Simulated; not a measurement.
# ScBr3 (model cell, started as ReO3 type): following an unstable mode, part 3 of 3

Which phase does ScBr3 (model cell, started as ReO3 type) fall into along its unstable mode, and how much energy does it gain?

DFT PBE, scalar-relativistic, plane waves, PAW.

So far. Step 5 (Energy along the mode, all amplitudes (two of the runs …): The lowest of the steps tried is the last one, at 0.6 Å, 12.3 meV/atom below the parent; the bottom of the well need not coincide with a step. Step 7 (The new phase in its own primitive cell): The largest force component left is 0.94 meV/Å and the pressure is 0.002 GPa, within the tolerances set. The cell now holds 34.80 Å³/atom. The relaxed cell has a = 7.242, c = 10.617 Å (conventional setting).

The structure was built from a prototype and need not be the compound's stable phase.

## Step 8: Modes of the new phase

A relaxed structure may still be a saddle point, so its zone-centre modes are computed. The response to a homogeneous field gives the Born charges and the dielectric tensor, and its change with displacement the Raman tensors.

Contents of input.yaml:

```yaml
crystal:
  lattice:
    - [-3.6208797071, 3.6208797071, 5.3083804894]
    - [3.6208797071, -3.6208797071, 5.3083804894]
    - [3.6208797071, 3.6208797071, -5.3083804894]
  atoms:
    - { symbol: Sc, position: [0.5, 0.5, 0.0] }
    - { symbol: Sc, position: [0.0, 0.0, 0.0] }
    - { symbol: Br, position: [0.25, 0.25, 0.0] }
    - { symbol: Br, position: [0.75, 0.75, 0.0] }
    - { symbol: Br, position: [0.1789174497, 0.3210825503, 0.5] }
    - { symbol: Br, position: [0.8210825503, 0.6789174497, 0.5] }
    - { symbol: Br, position: [0.6789174497, 0.1789174497, 0.8578348994] }
    - { symbol: Br, position: [0.3210825503, 0.8210825503, 0.1421651006] }
kpoints:
  mp_grid: { grid: [6, 6, 6] }
hamiltonian:
  xc: pbe
scf:
  occupations: { method: fixed }
output:
  eigenvalues: true
phonons:
  method: dfpt
  dielectric: true
  rigid_motions: translations
  raman: true
```

Run with:

```
$ dft run input.yaml --threads 4 --pin off --max-ram 7168MiB --backend cpu --events-out ev --progress --plain --runs-dir out
```

Numbers of over 12 decimals in the logs are rounded to 6 here.

Log:

```text
[...]
Crystal: 8 atoms, lattice volume = 278.388 Å³
Basis set: ecut = 420 eV, 5409 PW (Γ), exchange–correlation on 100×100×100 points (8 copies of the dense FFT grid, shifted against one another)
Bands: 40, of which v1, the nominal top of the filled ones, is band 32 counted from 1 (31 counted from 0)
Symmetry: 16 space group operations
k-points: 112 of 216 (irreducible under 1 space group operation, time reversal used)
[...]
SCF iter   1: F=—  HF=-20983.559546 eV  |F-HF|=—  |Δ(HF+E_count)|=         —  Δρ=1.73e-3  dr2=1.64e-2  ethr=1.77e-3  ⟨swp⟩=5.0  Hψ=16923  notcnv=0  defer=382
[...]
SCF iter   9: F=-20983.559983 eV  HF=-20983.559983 eV  |F-HF|=1.09e-11  |Δ(HF+E_count)|=  2.33e-10  Δρ=7.33e-8  dr2=2.28e-11  ethr=1.00e-12  ⟨swp⟩=14.6  Hψ=30158  notcnv=0
SCF 1 converged in 9 iterations: F = -20983.559983 eV  dr2 = 2.28e-11
[...]
NSCF: frozen V_eff on 4 k-points
DFPT response loops at Γ: preconditioner auto → none (the input reference at scf.mixing.eps_inf says where Resta's filter doesn't serve); β = 0.50; Broyden in place of MSR1
── the response to a field inside a basis, on 6×6×6 k-points: an SCF that follows is theirs, and a resumed run solves both again ──
Bands: 33, of which v1, the nominal top of the filled ones, is band 32 counted from 1 (31 counted from 0)
k-points: 28 of 216
[...]
Eigensolver: Dense (28 Hₖ)
SCF iter   1: F=—  HF=-20983.487805 eV  |F-HF|=—  |Δ(HF+E_count)|=         —  Δρ=1.17e-4  dr2=2.21e-5  ethr=1.00e-1
[...]
SCF iter   7: F=-20983.487828 eV  HF=-20983.487828 eV  |F-HF|=1.82e-11  |Δ(HF+E_count)|=  3.27e-11  Δρ=6.59e-8  dr2=2.22e-11  ethr=1.12e-12
SCF 1 converged in 7 iterations: F = -20983.487828 eV  dr2 = 2.22e-11
[...]
SCF converged after 9 iterations
Free energy (F): -20983.559983 eV
[...]
Internal energy: -20983.559983 eV  (E = F + TS)
E sigma→0 (E₀):  -20983.559983 eV
Fermi energy:    1.610146 eV
[...]
--- Band table (eV; the first three rows and the last of 112) ---
  k-point 0: bands = [... 28 lower, 1.3004, 1.3004, 1.5897, 1.5897, 3.7215, 3.7215, 3.7669, 4.1337, ... 4 higher]
  k-point 1: bands = [... 28 lower, 1.0631, 1.1540, 1.4433, 1.6101, 3.7097, 3.9299, 3.9954, 4.2513, ... 4 higher]
  k-point 2: bands = [... 28 lower, 1.0012, 1.0131, 1.0501, 1.6095, 3.6867, 4.1948, 4.2966, 4.3290, ... 4 higher]
  k-point 111: bands = [... 28 lower, 0.6968, 0.7110, 1.2863, 1.2863, 3.7718, 4.1291, 4.3986, 4.3986, ... 4 higher]
--- Phonons (Γ-DFPT): 6 representative perturbations + reference, on 112 of 216 k-points (Σ response iterations 18) ---
  k mesh reduced under 1 symmetry operation, with k and −k counted as one. Each operation leaves every solved perturbation unchanged. A smaller set is not considered because the run solves the response to a homogeneous field
  ASR residual: 8.689e-5 → 0.000e0 eV/Å²; symmetrization residual: 1.216e-5 eV/Å²
  ASR residual per site (eV/Å²): 2.44e-5 2.44e-5 8.17e-5 8.17e-5 8.69e-5 8.69e-5 8.69e-5 8.69e-5
  Γ frequencies (cm⁻¹): -28.24 -28.24 0.00 0.00 0.00 49.38 49.38 51.56 51.87 74.70 74.70 76.76 82.79 82.79 104.62 118.70 130.23 148.54 151.04 151.04 203.77 241.86 242.62 242.62
  ε∞ (high-frequency dielectric tensor):
        4.498436     0.000000     0.000000
        0.000000     4.498436    -0.000000
        0.000000    -0.000000     4.499965
  softest optical mode at Γ: -28.24 cm⁻¹; the repairs (sum rule, projections) moved no ω² at Γ by more than (1.49 cm⁻¹)²
  Born effective charges Z* (e; rows j = field, columns β = displacement):
    site 0:
         4.75559    0.77580   -0.00000
        -0.77580    4.75559   -0.00000
         0.00000    0.00000    5.16700
    site 1:
         4.75559   -0.77580   -0.00000
         0.77580    4.75559   -0.00000
        -0.00000    0.00000    5.16700
    site 2:
        -0.46599    0.00000   -0.00000
         0.00000   -0.46599   -0.00000
        -0.00000   -0.00000   -4.12084
    site 3:
        -0.46599    0.00000   -0.00000
         0.00000   -0.46599   -0.00000
        -0.00000    0.00000   -4.12084
    site 4:
        -2.14480   -1.55278    0.00000
        -1.55278   -2.14480    0.00000
        -0.00000    0.00000   -0.52308
    site 5:
        -2.14480   -1.55278    0.00000
        -1.55278   -2.14480    0.00000
        -0.00000    0.00000   -0.52308
    site 6:
        -2.14480    1.55278   -0.00000
         1.55278   -2.14480   -0.00000
         0.00000    0.00000   -0.52308
    site 7:
        -2.14480    1.55278    0.00000
         1.55278   -2.14480   -0.00000
         0.00000    0.00000   -0.52308
  Z* charge neutrality: 1.103e-2 e pre-enforcement
  solved inside a basis spanned on kpoints, on 6×6×6 k-points: ε∞ is read to err by 1.9e-2, Z* by 2.2e-2 e (field_mesh: kpoints solves on kpoints); Z* is corrected for what the basis lacks
  Raman tensors (in the event stream and the table raman_tensors.tsv): an entry may err by 1.7e-1 Å², one of the second-order susceptibility by 6.7e-19 pm/V (basis, points and sum rule); their sum over the sites missed zero by 8.882e-16 Å² ahead of its enforcement
  optical modes at Γ without the LO–TO term, one row a degenerate level:
      ω (cm⁻¹)  modes    IR ((D/Å)²/amu)  static Raman (Å⁴/amu)  depolarisation
        -28.24      2             0.0000                 2.0807           0.750
         49.38      2             2.5205                 0.0000               —
         51.56      1             0.0000                 0.0000               —
         51.87      1            14.7749                 0.0000               —
         74.70      2            14.6875                 0.0000               —
         76.76      1             0.0000                12.4423           0.051
         82.79      2             0.0000                 0.5539           0.750
        104.62      1             0.0000                20.8199           0.750
        118.70      1             0.0000                 0.0000               —
        130.23      1             0.0000                 7.9376           0.750
        148.54      1            22.7492                 0.0000               —
        151.04      2            46.1466                 0.0000               —
        203.77      1             0.0000                 0.0000               —
        241.86      1             0.0000                 0.0000               —
        242.62      2             0.7510                 0.0000               —
  optical modes at Γ + LO–TO along q̂ = [1.0000, 0.0000, 0.0000]:
      ω (cm⁻¹)  modes    IR ((D/Å)²/amu)  static Raman (Å⁴/amu)  depolarisation
        -28.24      2             0.0000                 2.0807           0.750
         49.38      1             1.2603                 0.0000               —
         51.56      1             0.0000                 0.0000               —
         51.87      1            14.7749                 0.0000               —
         52.25      1             0.0219                 0.0000               —
         74.70      1             7.3437                 0.0000               —
         76.76      1             0.0000                12.4423           0.051
         82.79      2             0.0000                 0.5539           0.750
         95.38      1             0.4629                 0.0000               —
        104.62      1             0.0000                20.8199           0.750
        118.70      1             0.0000                 0.0000               —
        130.23      1             0.0000                 7.9376           0.750
        148.54      1            22.7492                 0.0000               —
        151.04      1            23.0733                 0.0000               —
        203.77      1             0.0000                 0.0000               —
        239.45      1             1.8768                 0.0000               —
        241.86      1             0.0000                 0.0000               —
        242.62      1             0.3755                 0.0000               —
        274.08      1            29.6912                 0.0000               —
  optical modes at Γ + LO–TO along q̂ = [0.0000, 1.0000, 0.0000]:
      ω (cm⁻¹)  modes    IR ((D/Å)²/amu)  static Raman (Å⁴/amu)  depolarisation
        -28.24      2             0.0000                 2.0807           0.750
         49.38      1             1.2603                 0.0000               —
         51.56      1             0.0000                 0.0000               —
         51.87      1            14.7749                 0.0000               —
         52.25      1             0.0219                 0.0000               —
         74.70      1             7.3437                 0.0000               —
         76.76      1             0.0000                12.4423           0.051
         82.79      2             0.0000                 0.5539           0.750
         95.38      1             0.4629                 0.0000               —
        104.62      1             0.0000                20.8199           0.750
        118.70      1             0.0000                 0.0000               —
        130.23      1             0.0000                 7.9376           0.750
        148.54      1            22.7492                 0.0000               —
        151.04      1            23.0733                 0.0000               —
        203.77      1             0.0000                 0.0000               —
        239.45      1             1.8768                 0.0000               —
        241.86      1             0.0000                 0.0000               —
        242.62      1             0.3755                 0.0000               —
        274.08      1            29.6912                 0.0000               —
  optical modes at Γ + LO–TO along q̂ = [0.0000, 0.0000, 1.0000]:
      ω (cm⁻¹)  modes    IR ((D/Å)²/amu)  static Raman (Å⁴/amu)  depolarisation
        -28.24      2             0.0000                 2.0807           0.750
         49.38      2             2.5205                 0.0000               —
         51.56      1             0.0000                 0.0000               —
         74.70      2            14.6875                 0.0000               —
         76.76      1             0.0000                12.4423           0.051
         82.79      2             0.0000                 0.5539           0.750
         95.00      1             0.6873                 0.0000               —
        104.62      1             0.0000                20.8199           0.750
        118.70      1             0.0000                 0.0000               —
        130.23      1             0.0000                 7.9376           0.750
        151.04      2            46.1466                 0.0000               —
        203.77      1             0.0000                 0.0000               —
        241.86      1             0.0000                 0.0000               —
        242.62      2             0.7510                 0.0000               —
        282.16      1            36.8367                 0.0000               —
```

It took 12 min on 4 threads of Arm Neoverse V2, shared host; peak memory 4.9 GiB.

Numbers from this step:

- sum-rule residual before enforcement: 8.69e-5 eV/Å²
- miss of the charge sum rule: 0.01103 e
- estimated error of the dielectric tensor: 0.01885
- estimated error of the Born charges: 0.02240 e
- point group: 4/mmm
- highest optical mode at the zone centre (no LO-TO term): 242.6 cm⁻¹
- lowest optical zone-centre mode: -28.24 cm⁻¹
- mean high-frequency dielectric constant: 4.499
- largest Born charge (third of the trace): 4.893 e
- top of the zone-centre spectrum with the field: 282.2 cm⁻¹

Without the LO-TO term. Patterns of degenerate modes are one choice out of their space. Modes at Γ, with each element's share of the kinetic energy (negative means imaginary):

| mode | frequency (cm⁻¹) | symmetry | Sc % | Br % |
| --- | --- | --- | --- | --- |
| 1 | -28.2 | Eg | 0 | 100 |
| 2 | -28.2 | Eg | 0 | 100 |
| 3 | 0.0 | acoustic | 16 | 84 |
| 4 | 0.0 | acoustic | 16 | 84 |
| 5 | 0.0 | acoustic | 16 | 84 |
| 6 | 49.4 | Eu | 8 | 92 |
| 7 | 49.4 | Eu | 8 | 92 |
| 8 | 51.6 | B1u | 0 | 100 |
| 9 | 51.9 | A2u | 63 | 37 |
| 10 | 74.7 | Eu | 47 | 53 |
| 11 | 74.7 | Eu | 47 | 53 |
| 12 | 76.8 | A1g | 0 | 100 |
| 13 | 82.8 | Eg | 0 | 100 |
| 14 | 82.8 | Eg | 0 | 100 |
| 15 | 104.6 | B2g | 0 | 100 |
| 16 | 118.7 | A2g | 0 | 100 |
| 17 | 130.2 | B1g | 0 | 100 |
| 18 | 148.5 | A2u | 21 | 79 |
| 19 | 151.0 | Eu | 32 | 68 |
| 20 | 151.0 | Eu | 32 | 68 |
| 21 | 203.8 | A2g | 0 | 100 |
| 22 | 241.9 | A1u | 100 | 0 |
| 23 | 242.6 | Eu | 97 | 3 |
| 24 | 242.6 | Eu | 97 | 3 |

Displacements in mode 2 (-28.2 cm⁻¹), the largest set to 1:
```
Sc1  0.00  0.00  0.00
Sc2  0.00  0.00  0.00
Br3 -0.20  1.00  0.00
Br4  0.20 -1.00  0.00
Br5  0.00  0.00 -0.53
Br6  0.00  0.00  0.53
Br7  0.00  0.00  0.80
Br8  0.00  0.00 -0.80
```

Displacements in mode 21 (203.8 cm⁻¹), the largest set to 1:
```
Sc1  0.00  0.00  0.00
Sc2  0.00  0.00  0.00
Br3  0.00  0.00  1.00
Br4  0.00  0.00 -1.00
Br5  0.64  0.64  0.00
Br6 -0.64 -0.64  0.00
Br7  0.64 -0.64  0.00
Br8 -0.64  0.64  0.00
```

Optical modes at the zone centre, without and with the macroscopic field of the longitudinal modes; each column is sorted by frequency, so a row need not hold one and the same mode. Modes with and without the field, by row:

| rank among optical modes | no field (cm⁻¹) | q along (1, 0, 0) (cm⁻¹) | q along (0, 0, 1) (cm⁻¹) |
| --- | --- | --- | --- |
| 1 | -28.2 | -28.2 | -28.2 |
| 2 | -28.2 | -28.2 | -28.2 |
| 3 | 49.4 | 49.4 | 49.4 |
| 4 | 49.4 | 51.6 | 49.4 |
| 5 | 51.6 | 51.9 | 51.6 |
| 6 | 51.9 | 52.2 | 74.7 |
| 7 | 74.7 | 74.7 | 74.7 |
| 8 | 74.7 | 76.8 | 76.8 |
| 9 | 76.8 | 82.8 | 82.8 |
| 10 | 82.8 | 82.8 | 82.8 |
| 11 | 82.8 | 95.4 | 95 |
| 12 | 104.6 | 104.6 | 104.6 |
| 13 | 118.7 | 118.7 | 118.7 |
| 14 | 130.2 | 130.2 | 130.2 |
| 15 | 148.5 | 148.5 | 151 |
| 16 | 151 | 151 | 151 |
| 17 | 151 | 203.8 | 203.8 |
| 18 | 203.8 | 239.4 | 241.9 |
| 19 | 241.9 | 241.9 | 242.6 |
| 20 | 242.6 | 242.6 | 242.6 |
| 21 | 242.6 | 274.1 | 282.2 |

Born charge (rows field, columns displacement) (e), principal values of the symmetric part by kind of site:

| atom | atoms with these values | low | middle | high | mean |
| --- | --- | --- | --- | --- | --- |
| Sc1 | 2 | 4.76 | 4.76 | 5.17 | 4.89 |
| Br3 | 2 | -4.12 | -0.47 | -0.47 | -1.68 |
| Br5 | 4 | -3.70 | -0.59 | -0.52 | -1.60 |

In full for Br3:

```
-0.47  0.00  0.00
 0.00 -0.47  0.00
 0.00  0.00 -4.12
```

High-frequency dielectric tensor:

```
4.50 0.00 0.00
0.00 4.50 0.00
0.00 0.00 4.50
```

Transverse modes; imaginary modes are left out. Lines of the infrared spectrum (strongest = 100):

| position (cm⁻¹) | lines merged | relative intensity |
| --- | --- | --- |
| 49 | 1 | 5.5 |
| 52 | 2 | 32 |
| 75 | 1 | 32 |
| 77 | 1 | 0.0 |
| 83 | 1 | 0.0 |
| 105 | 1 | 0.0 |
| 119 | 1 | 0.0 |
| 130 | 1 | 0.0 |
| 148 | 1 | 49 |
| 151 | 1 | 100 |
| 204 | 1 | 0.0 |
| 242 | 1 | 0.0 |
| 243 | 1 | 1.6 |

Activity x (w_L - w)^4 (n + 1)/w, 532 nm, 300 K; imaginary modes are left out; the tensors are static ones, while 532 nm light lies above the computed direct gap, where resonance would change the heights; modes without the macroscopic field alone. Raman lines, with heights relative to the strongest:

| position (cm⁻¹) | lines merged | relative intensity |
| --- | --- | --- |
| 49 | 1 | 0.0 |
| 52 | 2 | 0.0 |
| 75 | 1 | 0.0 |
| 77 | 1 | 100 |
| 83 | 1 | 3.9 |
| 105 | 1 | 95 |
| 119 | 1 | 0.0 |
| 130 | 1 | 25 |
| 148 | 1 | 0.0 |
| 151 | 1 | 0.0 |
| 204 | 1 | 0.0 |
| 242 | 1 | 0.0 |
| 243 | 1 | 0.0 |

Before it was imposed, the acoustic sum rule was missed by 8.7e-5 eV/Å² and the charge sum rule by 0.011 e. Small misses are needed for a sound result but don't prove that mesh and cutoff are converged. The lowest optical mode is imaginary, 28.2i cm⁻¹, so the energy falls along it.

## Step 9: Outcome

- unstable mode of the parent: q = (-0.5, -0.5, -0.5), 33i cm⁻¹
- depth at the lowest point sampled: 12.3 meV/atom
- largest atomic shift at that point: 0.6 Å
- space group reached (within 0.01 Å): I4/mcm
- energy gained over the parent (first relaxation, on the mesh of the frozen mode): 27.7 meV/atom
- volume per atom, phase reached: 34.8 Å³
- gap on the k-mesh, phase reached: 2.07 eV
- lowest optical zone-centre mode, phase reached: -28.2 cm⁻¹
- highest optical mode at the zone centre (no LO-TO term), phase reached: 243 cm⁻¹

What this shows: Along this mode the structure falls into I4/mcm, 27.7 meV/atom below the parent. At the parent's cell the well is 12.34 meV/atom deep on the steps tried, with its lowest point at a shift of 0.6 Å. That is the last step tried, so the steps alone don't bracket the bottom of the well. Relaxing atoms and cell changes the gain by +15.33 meV/atom against the lowest step (energies at zero smearing). The new phase still has an imaginary mode at the zone centre of its cell, so it is a saddle point on the way to a lower structure. Of the 4 patterns followed to their end from this parent, this one ends 41.3 meV/atom above the lowest, R-3c. Another end point lies within 1 meV/atom; how such a difference moves with mesh and cutoff was not tested. Each path keeps the symmetry of its pattern, so a lower phase may lie along a pattern not tried. The starting cell was built on a prototype and not taken from a measurement, so the phase need not exist.

[Logs are printed without paths, hosts, clocks, repeated set-up lines and the standing remarks that a program may print on its own settings, such as how far it seeks lower states.]

[Hosts, paths, dates, database ids (printed as entryN), source tags and the programs' standing remarks are cut or masked in the printed files.]
